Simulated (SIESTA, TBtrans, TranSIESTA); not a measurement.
# Transport through Cu(111) with the stacking steps - + + -, part 4 of 4

A study of how the conductance of Cu(111) with the stacking steps - + + - changes with the level of theory. The current runs along the third cell vector; the first and last atoms are layers of the leads.

SIESTA 5.4.2, TranSIESTA 5.4.2 and TBtrans 5.4.2; PBE, numerical atomic orbitals (DZP), PseudoDojo norm-conserving files converted to PSML; other levels are named step by step (the session's first sound run).

So far, transmission at the Fermi level: step 4 (transmission at zero bias, case PBE, DZP) 0.740; step 6 (case energy shift 0.02 Ry) 0.737; step 8 (case periodic cell) 0.739; step 10 (case basis SZP) 0.760; step 12 (case basis SZ) 0.811. Also open channels of the lead: step 4 0.802; step 8 0.802; step 10 0.802; step 12 0.812.

In doubt: a PseudoDojo file used here is known to give poor structures and forces, which bears on pressures, cells, forces and phonons.

### 14. The junction at zero bias: shift = 0.005 and pseudo = "spms-pbe-1.0"

This step: PBE, numerical atomic orbitals (DZP), SPMS norm-conserving files converted to PSML; open system by non-equilibrium Green functions (TranSIESTA 5.4.2).

Changed here: energy shift 0.005 Ry, files spms-pbe-1.0. The energy shift sets how far the orbitals reach: a smaller one gives longer tails, which matter for tunnelling. The electrode was run again at this level first.

DEV.fdf reads:

```
SystemLabel DEV
NumberOfAtoms 16
NumberOfSpecies 1
%block ChemicalSpeciesLabel
  1 29 Cu
%endblock ChemicalSpeciesLabel
LatticeConstant 1.0 Ang
%block LatticeVectors
  2.573869 0.000000 0.000000
  1.286934 2.229036 0.000000
  0.000000 0.000000 33.624880
%endblock LatticeVectors
AtomicCoordinatesFormat Ang
%block AtomicCoordinatesAndAtomicSpecies
  0.000000 0.000000 1.050777 1
  1.286934 0.743012 3.152332 1
  2.573869 1.486024 5.253887 1
  0.000000 0.000000 7.355442 1
  1.286934 0.743012 9.456997 1
  2.573869 1.486024 11.558552 1
  1.286934 0.743012 13.660107 1
  2.573869 1.486024 15.761662 1
  0.000000 0.000000 17.863217 1
  2.573869 1.486024 19.964772 1
  0.000000 0.000000 22.066327 1
  1.286934 0.743012 24.167882 1
  2.573869 1.486024 26.269437 1
  0.000000 0.000000 28.370992 1
  1.286934 0.743012 30.472547 1
  2.573869 1.486024 32.574102 1
%endblock AtomicCoordinatesAndAtomicSpecies
XC.Functional GGA
XC.Authors PBE
PAO.BasisSize DZP
PAO.EnergyShift 0.005 Ry
PAO.SplitNorm 0.15
Mesh.Cutoff 300 Ry
ElectronicTemperature 300 K
Spin non-polarized
MaxSCFIterations 200
SCF.MustConverge true
SCF.DM.Tolerance 0.002
SCF.H.Tolerance 0.03 eV
TS.SCF.DM.Tolerance 0.0001
TS.SCF.H.Tolerance 2.205e-04 Ry
SCF.Mixer.Method Pulay
SCF.Mixer.Weight 0.05
SCF.Mixer.History 10
WriteMullikenPop 1
%block kgrid.MonkhorstPack
  10 0 0 0.0
  0 10 0 0.0
  0 0 2 0.0
%endblock kgrid.MonkhorstPack
%block TS.Elecs
  Left
  Right
%endblock TS.Elecs
%block TS.Elec.Left
  HS ELEC.TSHS
  DM-init bulk
  chemical-potential Left
  semi-inf-direction -A3
  electrode-position 1
  bulk true
  Eta 0.0001 eV
  Out-of-core true
  tbt.Out-of-core false
%endblock TS.Elec.Left
%block TS.Elec.Right
  HS ELEC.TSHS
  DM-init bulk
  chemical-potential Right
  semi-inf-direction +A3
  electrode-position end -1
  bulk true
  Eta 0.0001 eV
  Out-of-core true
  tbt.Out-of-core false
%endblock TS.Elec.Right
%block TS.ChemPots
  Left
  Right
%endblock TS.ChemPots
%block TS.ChemPot.Left
  mu V/2
  contour.eq
    begin
      C-Left
      T-Left
    end
%endblock TS.ChemPot.Left
%block TS.Contour.C-Left
  part circle
  from -130.0 eV + V/2 to -10 kT + V/2
  points 40
  method g-legendre
%endblock TS.Contour.C-Left
%block TS.Contour.T-Left
  part tail
  from prev to inf
  points 10
  method g-fermi
%endblock TS.Contour.T-Left
%block TS.ChemPot.Right
  mu -V/2
  contour.eq
    begin
      C-Right
      T-Right
    end
%endblock TS.ChemPot.Right
%block TS.Contour.C-Right
  part circle
  from -130.0 eV - V/2 to -10 kT - V/2
  points 40
  method g-legendre
%endblock TS.Contour.C-Right
%block TS.Contour.T-Right
  part tail
  from prev to inf
  points 10
  method g-fermi
%endblock TS.Contour.T-Right
TS.Elecs.Neglect.Principal true
TS.Contours.Eq.Pole 2.5 eV
%block TS.Contours.nEq
  neq
%endblock TS.Contours.nEq
%block TS.Contour.nEq.neq
  part line
  from -|V|/2 - 5 kT to |V|/2 + 5 kT
  delta 0.02 eV
  method mid-rule
%endblock TS.Contour.nEq.neq
Diag.ParallelOverK true
SaveElectrostaticPotential true
DM.UseSaveDM true
SolutionMethod transiesta
TS.Voltage 0 eV
TS.SCF.dQ.Converge false
TS.Contours.nEq.Eta 0.005 eV
```

Run with:

```bash
$ OMP_NUM_THREADS=1 mpirun -n 4 siesta DEV.fdf > dzp.v0.scf0.out
```

The program printed:

```text
[...]
initatomlists: Number of atoms, orbitals, and projectors:     16   304   288
siesta: k-grid: Number of k-points = 116
ts: Voltage                                         =    0.0000 Volts
Attempting to read DM, EDM from TSDE file... Failed...
Attempting to read DM from file... Failed...
InitMesh: MESH = 24 x 24 x 360 = 207360
[...]
iscf     Eharris(eV)        E_KS(eV)     FreeEng(eV)     dDmax    Ef(eV) dHmax(eV)
[...]
ts-scf:   13   -83301.841075   -83301.875018   -83301.875018  0.000691 -2.371966  0.071100
[...]
ts-scf:   15   -83301.901978   -83301.900987   -83301.900987  0.000092 -2.371966  0.004492
ts-q:   189.799    56.799     0.201    56.799     0.200 -0.162E-02
ts-scf:   16   -83301.898424   -83301.899791   -83301.899791  0.000053 -2.371966  0.001121
[...]
SCF Convergence by DM+H criterion
max |DM_out - DM_in|         :     0.0000529260
max |H_out - H_in|      (eV) :     0.0011207812
     Q(TS) - Q(dev)          :    -0.0016209389
SCF cycle converged after 16 iterations
Total charge                  [Q]  :    303.99838
Excess charge                [dQ]  : -1.62094E-03
siesta:         Total =  -79475.303195
siesta:         Fermi =      -2.371966
Job completed
```

It took 2.7 min on 4 MPI ranks of INTEL XEON PLATINUM 8581C at 2.10GHz (Emerald Rapids), shared host; peak memory 0.89 GiB.

The open region is not held to a fixed charge; it ends 0.0016 electron under neutrality, which is small.

### 15. T(E) at 0 V: shift = 0.005 and pseudo = "spms-pbe-1.0"

This step: PBE, numerical atomic orbitals (DZP), SPMS norm-conserving files converted to PSML; open system by non-equilibrium Green functions (TBtrans 5.4.2).

TBT.fdf reads:

```
TS.Voltage 0 eV
%block TBT.k
  20 0 0 0.0
  0 20 0 0.0
  0 0 1 0.0
%endblock TBT.k
%block TBT.Contour.line
  from -1.02 eV to 1.02 eV
  delta 0.04 eV
  method mid-rule
%endblock TBT.Contour.line
TBT.T.Bulk true
TBT.DOS.Gf true
TBT.T.Eig 0
TBT.Elecs.Eta 0.0001 eV
%include DEV.fdf
```

Run with:

```bash
$ OMP_NUM_THREADS=1 mpirun -n 4 tbtrans TBT.fdf > dzp.v0.tbt0.out
```

The program printed:

```text
[set-up: chosen lines alone; mixer, timer, moment and ruler lines and repeats of a warning are left out throughout]
                           *  WELCOME TO TBtrans  *
reinit: Reading from file TBT.fdf
reinit: System Label: DEV
tbt: Number of transport k-points = 202
tbt: Electronic temperature (reference)             =  300.0000 K
tbt: No applied bias
tbt:           >> Electrodes <<
tbt: >> Left
tbt:   Chemical shift                               =    0.000000 eV
tbt:   Electronic temperature                       =  300.000000 K
[...]
tbt:   Electronic temperature                       =  300.000000 K
tbt:   Electrode self-energy imaginary Eta          =  0.1000E-03 eV
ts:              >> TBtrans contour <<
 Left principal cell is perfect!
 Right principal cell is perfect!
Region (10): [A]-device
  [ 4 -- 13 ]
  [ 1 -- 3 ]
  [ 4 -- 6 ]
  [ 14 -- 16 ]
  [ 11 -- 13 ]
Region (5): [TRI] device region
tbt: [memory] sum of electrode and sparse: 5.552 MB
tbt: Estimated file size of DEV.TBT.nc: 12.076 MB
[...]
Currents (ensure entire Fermi function window):
Left -> Right, V [V] / I [A]:  0.00000     V /  0.00000     A
Left -> Right, V [V] / P [W]:  0.00000     V /  0.00000     W
```

It took 52 s on 4 MPI ranks; peak memory 0.22 GiB.

One spin. Transmission against energy, zero at the Fermi level:

```csv
energy (eV),transmission
-1.000,0.547
-0.960,0.556
-0.880,0.651
-0.840,0.630
-0.800,0.628
-0.720,0.641
-0.680,0.654
-0.640,0.662
-0.560,0.658
-0.520,0.659
-0.440,0.647
-0.400,0.648
-0.360,0.650
-0.280,0.699
-0.240,0.735
-0.200,0.760
-0.120,0.788
-0.080,0.769
-0.040,0.761
0.000,0.760
0.040,0.753
0.080,0.750
0.120,0.752
0.200,0.758
0.240,0.757
0.280,0.750
0.360,0.759
0.400,0.766
0.440,0.776
0.520,0.779
0.560,0.790
0.640,0.853
0.680,0.865
0.720,0.867
0.800,0.840
0.840,0.841
0.880,0.843
0.960,0.845
1.000,0.845
```

The conductance is 0.759 G0, 2.3 % over that of the case PBE, DZP. Per area that is a resistance of 9.8e-4 Ω µm², or 0.0525 fΩ m² once the contact resistance of the lead's 0.8022 channels (thermal mean) is taken off.

### 16. Results

| Property | Result |
| --- | --- |
| conductance, PBE, DZP | 0.742 G₀ |
| conductance, energy shift 0.02 Ry | 0.737 G₀ |
| conductance, periodic cell | 0.741 G₀ |
| conductance, basis SZP | 0.758 G₀ |
| conductance, basis SZ | 0.808 G₀ |
| conductance, energy shift 0.005 Ry, files spms-pbe-1.0 | 0.759 G₀ |

In words: The conductance is 0.742 G0 by PBE, DZP and spans 0.737 (energy shift 0.02 Ry) to 0.808 G0 (basis SZ) over the 5 levels of the ladder counted here; side tests aren't counted. So the choice moves it by 9.7 %; the share of each level's own lead channels that is reflected runs from 0.40 to 8.1 %. In the case PBE, DZP the junction passes 93 % of what the lead's channels allow, close to ballistic. Among rungs that give a conductance the cost spans 2.3 to 14 core-minutes on shared hosts, where costs within about 30 % count as alike and the number of cycles enters too; among the ladder's rungs the cheapest within 10 % of the conductance by PBE, DZP is basis SZ, a match at the Fermi level that need not hold over the whole curve. The geometry stands as built, unrelaxed. The transverse mesh and the energy step were not refined, so the conductance is not shown to be converged. TranSIESTA warns that the electrodes have fewer than the 20 k-points along the current that it recommends. Of the session's 19 records, 5 are not shown: repeated electrode runs and relaxations, cycles of the same form as earlier ones, some side tests of settings, or summaries that rest on unsound runs.

[Logs are printed without paths, hosts, clocks, repeated set-up lines and the standing remarks that a program may print on its own settings, such as how far it seeks lower states.]

[Hosts, paths, dates, database ids (printed as entryN), source tags and the programs' standing remarks are cut or masked in the printed files.]

[The hand estimate by Mott's formula is printed only where it lies within 25 % of the full integral.]
